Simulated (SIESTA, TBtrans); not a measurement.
# 13 atomic layers of InAs(001), As-terminated, between W(100) leads (relaxed at zero bias, lead layers held): electron transport, part 2 of 2

Which level of theory is enough for the transmission of 13 atomic layers of InAs(001), As-terminated, between W(100) leads (relaxed at zero bias, lead layers held)? The current runs along the third cell vector; the first and last atoms are layers of the leads.

SIESTA 5.4.2 and TBtrans 5.4.2; PBE, numerical atomic orbitals (DZP), PseudoDojo norm-conserving files converted to PSML; other levels are named step by step (the session's first sound run).

So far, conductance (G₀): step 5 (transmission at zero bias, case PBE, DZP, periodic) 0.0644. Also open channels of the lead: step 5 2.57.

## 6. The junction at zero bias, case basis SZP

This step: PBE, numerical atomic orbitals (SZP), PseudoDojo norm-conserving files converted to PSML; periodic run of the junction (SIESTA 5.4.2).

Changed here: basis SZP. A smaller basis is cheaper as a rule and a larger one more complete; the conductance shows what that is worth. The electrode was run again at this level first.

DEV.fdf

```
SystemLabel DEV
NumberOfAtoms 39
NumberOfSpecies 3
%block ChemicalSpeciesLabel
  1 74 W
  2 33 As
  3 49 In
%endblock ChemicalSpeciesLabel
LatticeConstant 1.0 Ang
%block LatticeVectors
  4.497199 0.000000 0.000000
  0.000000 4.497199 0.000000
  0.000000 0.000000 40.821923
%endblock LatticeVectors
AtomicCoordinatesFormat Ang
%block AtomicCoordinatesAndAtomicSpecies
  0.000000 0.000000 0.795000 1
  2.248600 2.248600 0.795000 1
  2.248600 0.000000 2.385000 1
  0.000000 2.248600 2.385000 1
  0.000000 0.000000 3.975000 1
  2.248600 2.248600 3.975000 1
  2.248600 0.000000 5.565000 1
  0.000000 2.248600 5.565000 1
  0.000000 0.000000 7.135157 1
  2.248600 2.248600 7.211885 1
  2.248600 0.000000 8.717533 1
  0.000000 2.248600 8.670411 1
  0.000000 0.000000 10.094209 2
  2.248600 0.000000 12.022625 3
  2.248600 2.248600 13.574652 2
  0.000000 2.248600 15.120085 3
  0.000000 0.000000 16.613853 2
  2.248600 0.000000 18.118808 3
  2.248599 2.248600 19.615744 2
  -0.000001 2.248599 21.113188 3
  0.000000 -0.000000 22.618221 2
  2.248600 0.000000 24.111724 3
  2.248600 2.248600 25.656385 2
  -0.000000 2.248600 27.206660 3
  0.000002 0.000000 29.130426 2
  2.248602 -0.000000 30.561372 1
  0.000001 2.248600 30.512865 1
  -0.000004 -0.000004 32.099280 1
  2.248601 2.248600 32.020764 1
  2.248600 0.000000 33.676568 1
  0.000001 2.248600 33.682273 1
  0.000000 0.000000 35.256923 1
  2.248600 2.248600 35.256923 1
  2.248600 0.000000 36.846923 1
  0.000000 2.248600 36.846923 1
  0.000000 0.000000 38.436923 1
  2.248600 2.248600 38.436923 1
  2.248600 0.000000 40.026923 1
  0.000000 2.248600 40.026923 1
%endblock AtomicCoordinatesAndAtomicSpecies
XC.Functional GGA
XC.Authors PBE
PAO.BasisSize SZP
PAO.EnergyShift 0.01 Ry
PAO.SplitNorm 0.15
Mesh.Cutoff 300 Ry
ElectronicTemperature 300 K
Spin non-polarized
MaxSCFIterations 200
SCF.MustConverge true
SCF.DM.Tolerance 0.0001
SCF.H.Tolerance 0.001 eV
SCF.Mixer.Method Pulay
SCF.Mixer.Weight 0.05
SCF.Mixer.History 10
WriteMullikenPop 1
%block kgrid.MonkhorstPack
  6 0 0 0.0
  0 6 0 0.0
  0 0 2 0.0
%endblock kgrid.MonkhorstPack
%block TS.Elecs
  Left
  Right
%endblock TS.Elecs
%block TS.Elec.Left
  HS ELEC.TSHS
  DM-init bulk
  chemical-potential Left
  semi-inf-direction -A3
  electrode-position 1
  bulk true
  Eta 0.0001 eV
  Out-of-core true
  tbt.Out-of-core false
%endblock TS.Elec.Left
%block TS.Elec.Right
  HS ELEC.TSHS
  DM-init bulk
  chemical-potential Right
  semi-inf-direction +A3
  electrode-position end -1
  bulk true
  Eta 0.0001 eV
  Out-of-core true
  tbt.Out-of-core false
%endblock TS.Elec.Right
%block TS.ChemPots
  Left
  Right
%endblock TS.ChemPots
%block TS.ChemPot.Left
  mu V/2
  contour.eq
    begin
      C-Left
      T-Left
    end
%endblock TS.ChemPot.Left
%block TS.Contour.C-Left
  part circle
  from -100.0 eV + V/2 to -10 kT + V/2
  points 40
  method g-legendre
%endblock TS.Contour.C-Left
%block TS.Contour.T-Left
  part tail
  from prev to inf
  points 10
  method g-fermi
%endblock TS.Contour.T-Left
%block TS.ChemPot.Right
  mu -V/2
  contour.eq
    begin
      C-Right
      T-Right
    end
%endblock TS.ChemPot.Right
%block TS.Contour.C-Right
  part circle
  from -100.0 eV - V/2 to -10 kT - V/2
  points 40
  method g-legendre
%endblock TS.Contour.C-Right
%block TS.Contour.T-Right
  part tail
  from prev to inf
  points 10
  method g-fermi
%endblock TS.Contour.T-Right
TS.Elecs.Neglect.Principal true
TS.Contours.Eq.Pole 2.5 eV
%block TS.Contours.nEq
  neq
%endblock TS.Contours.nEq
%block TS.Contour.nEq.neq
  part line
  from -|V|/2 - 5 kT to |V|/2 + 5 kT
  delta 0.02 eV
  method mid-rule
%endblock TS.Contour.nEq.neq
Diag.ParallelOverK true
SaveElectrostaticPotential true
DM.UseSaveDM true
SolutionMethod diagon
TS.HS.Save true
```

Run with:

```
> OMP_NUM_THREADS=1 mpirun -n 4 siesta DEV.fdf > szp.scf0.out
```

The job ended after 4.1 min (4 MPI ranks of Arm Neoverse V1, shared host; peak memory 1.4 GiB).

This step gave:

* free energy: -84674.3162 eV
* Fermi energy: -3.307 eV
* orbitals: 520
* lead step: 0.06007 eV

Counted from each run's Fermi level, the end layer's on-site energies lie 0.060 eV from those of the bulk electrode, a step that scatters a little. The largest force on an atom between the electrode layers is 0.43 eV/Å.

## 7. T(E) at 0 V, case basis SZP

This step: PBE, numerical atomic orbitals (SZP), PseudoDojo norm-conserving files converted to PSML; Hamiltonian of the periodic cell between leads' self-energies (TBtrans 5.4.2).

TBT.fdf

```
TS.Voltage 0 eV
TBT.HS DEV.TSHS
%block TBT.k
  12 0 0 0.0
  0 12 0 0.0
  0 0 1 0.0
%endblock TBT.k
%block TBT.Contour.line
  from -1.02 eV to 1.02 eV
  delta 0.04 eV
  method mid-rule
%endblock TBT.Contour.line
TBT.T.Bulk true
TBT.DOS.Gf true
TBT.T.Eig 0
TBT.Elecs.Eta 0.0001 eV
%include DEV.fdf
```

Run with:

```
> OMP_NUM_THREADS=1 mpirun -n 4 tbtrans TBT.fdf > szp.tbt0.out
```

Run time: 2.2 min. Hardware: 4 MPI ranks; peak memory 0.23 GiB.

Numbers from this step:

```
transmission at the Fermi level : 0.05141
open channels of the lead       : 2.595
conductance                     : 0.06319 G₀
conductance per area            : 2.42e13 S/m²
```

One spin. Transmission against energy, zero at the Fermi level:

| energy (eV) | transmission |
| --- | --- |
| -1.000 | 0.00886 |
| -0.960 | 0.0479 |
| -0.880 | 0.0153 |
| -0.840 | 0.00174 |
| -0.800 | 0.00165 |
| -0.720 | 0.00121 |
| -0.680 | 9.4e-4 |
| -0.640 | 0.00215 |
| -0.560 | 0.00860 |
| -0.520 | 0.00786 |
| -0.440 | 0.0167 |
| -0.400 | 0.00475 |
| -0.360 | 0.00760 |
| -0.280 | 0.0347 |
| -0.240 | 0.0422 |
| -0.200 | 0.0370 |
| -0.120 | 0.0495 |
| -0.080 | 0.0863 |
| -0.040 | 0.0897 |
| 0.000 | 0.0514 |
| 0.040 | 0.0752 |
| 0.080 | 0.0210 |
| 0.120 | 0.00963 |
| 0.200 | 0.00677 |
| 0.240 | 0.00860 |
| 0.280 | 0.00876 |
| 0.360 | 0.0139 |
| 0.400 | 0.0188 |
| 0.440 | 0.0223 |
| 0.520 | 0.0372 |
| 0.560 | 0.0321 |
| 0.640 | 0.0641 |
| 0.680 | 0.0547 |
| 0.720 | 0.0912 |
| 0.800 | 0.129 |
| 0.840 | 0.163 |
| 0.880 | 0.160 |
| 0.960 | 0.175 |
| 1.000 | 0.204 |

The conductance is 0.0632 G0, 1.9 % under that of the case PBE, DZP, periodic. That is a thermal mean; T at the Fermi level itself gives 0.0514 G0, and T(E) is not smooth near it. Per area that is a resistance of 0.0413 Ω µm².

## 8. Levels compared

This step: transmission of one junction over levels of basis, functional and code, with cost (SIESTA post-processed).

The levels are set side by side. They share one geometry, unless a row names other leads, so they differ by the settings that each row names.

Times from shared hosts. Ladder, by row:

| level | program | T at E_F, sum over listed spins | conductance (G0) | r.m.s. of T(E) from the first row | core-minutes, all zero-bias steps |
| --- | --- | --- | --- | --- | --- |
| PBE, DZP, periodic | TBtrans | 0.05892 | 0.06443 | 0 | 69.37 |
| basis SZP | TBtrans | 0.05141 | 0.06319 | 0.01603 | 26.4 |

1e-10 stands for smaller values and for energies where a level's lead has no channel. The transmission by energy, zero at the Fermi level:

| energy (eV) | PBE, DZP, periodic | basis SZP |
| --- | --- | --- |
| -1.000 | 0.0111 | 0.00886 |
| -0.960 | 0.00996 | 0.0479 |
| -0.920 | 0.0545 | 0.00749 |
| -0.880 | 0.00533 | 0.0153 |
| -0.840 | 0.0141 | 0.00174 |
| -0.800 | 0.00681 | 0.00165 |
| -0.720 | 0.00148 | 0.00121 |
| -0.680 | 0.00107 | 9.4e-4 |
| -0.640 | 0.00160 | 0.00215 |
| -0.560 | 0.00934 | 0.00860 |
| -0.520 | 0.0148 | 0.00786 |
| -0.440 | 0.0424 | 0.0167 |
| -0.400 | 0.00533 | 0.00475 |
| -0.360 | 0.0320 | 0.00760 |
| -0.280 | 0.0392 | 0.0347 |
| -0.240 | 0.0410 | 0.0422 |
| -0.200 | 0.0358 | 0.0370 |
| -0.120 | 0.0643 | 0.0495 |
| -0.080 | 0.0852 | 0.0863 |
| -0.040 | 0.0810 | 0.0897 |
| 0.000 | 0.0589 | 0.0514 |
| 0.040 | 0.0712 | 0.0752 |
| 0.080 | 0.0244 | 0.0210 |
| 0.120 | 0.0182 | 0.00963 |
| 0.200 | 0.0157 | 0.00677 |
| 0.240 | 0.0170 | 0.00860 |
| 0.280 | 0.0170 | 0.00876 |
| 0.360 | 0.0154 | 0.0139 |
| 0.400 | 0.0212 | 0.0188 |
| 0.440 | 0.0362 | 0.0223 |
| 0.520 | 0.0435 | 0.0372 |
| 0.560 | 0.0369 | 0.0321 |
| 0.640 | 0.0593 | 0.0641 |
| 0.680 | 0.0901 | 0.0547 |
| 0.720 | 0.0740 | 0.0912 |
| 0.800 | 0.151 | 0.129 |
| 0.840 | 0.173 | 0.163 |
| 0.880 | 0.158 | 0.160 |
| 0.960 | 0.205 | 0.175 |
| 1.000 | 0.256 | 0.204 |

## 9. Outcome

```
conductance, PBE, DZP, periodic                                                      : 0.0644 G₀
conductance, basis SZP                                                               : 0.0632 G₀
largest force component left on a free atom in the relaxation shown, at its settings : 0.0735 eV/Å
```

**Reading.** The conductance is 0.0644 G0 by PBE, DZP, periodic and spans 0.0632 (basis SZP) to 0.0644 G0 (PBE, DZP, periodic) over the 2 levels of the ladder counted here; side tests aren't counted. So the choice hardly matters here. In the case PBE, DZP, periodic the junction passes 2.6 % of what the lead's channels allow. Among rungs that give a conductance the cost spans 26 to 69 core-minutes on shared hosts, where costs within about 30 % count as alike and the number of cycles enters too; among the ladder's rungs the cheapest within 10 % of the conductance by PBE, DZP, periodic is basis SZP, a match at the Fermi level that need not hold over the whole curve. In the case basis SZP T(E) doesn't run one way near the Fermi level; it lies from 0.021 to 0.090 within 0.08 eV. The transverse mesh and the energy step were not refined, so the conductance is not shown to be converged. The join to the bulk electrodes is poor in 1 of the transmission runs shown, as the density of states beside them shows, so differences of a few per cent between cases aren't significant. The barrier is strained to the lead's lattice, with one termination and registry; semilocal functionals give it too small a gap. Spin-orbit coupling is left out. Of the session's 8 records, 1 is not shown: repeated electrode runs and relaxations, cycles of the same form as earlier ones, some side tests of settings, or summaries that rest on unsound runs.

[Logs are printed without paths, hosts, clocks, repeated set-up lines and the standing remarks that a program may print on its own settings, such as how far it seeks lower states.]

[Hosts, paths, dates, database ids (printed as entryN), source tags and the programs' standing remarks are cut or masked in the printed files.]
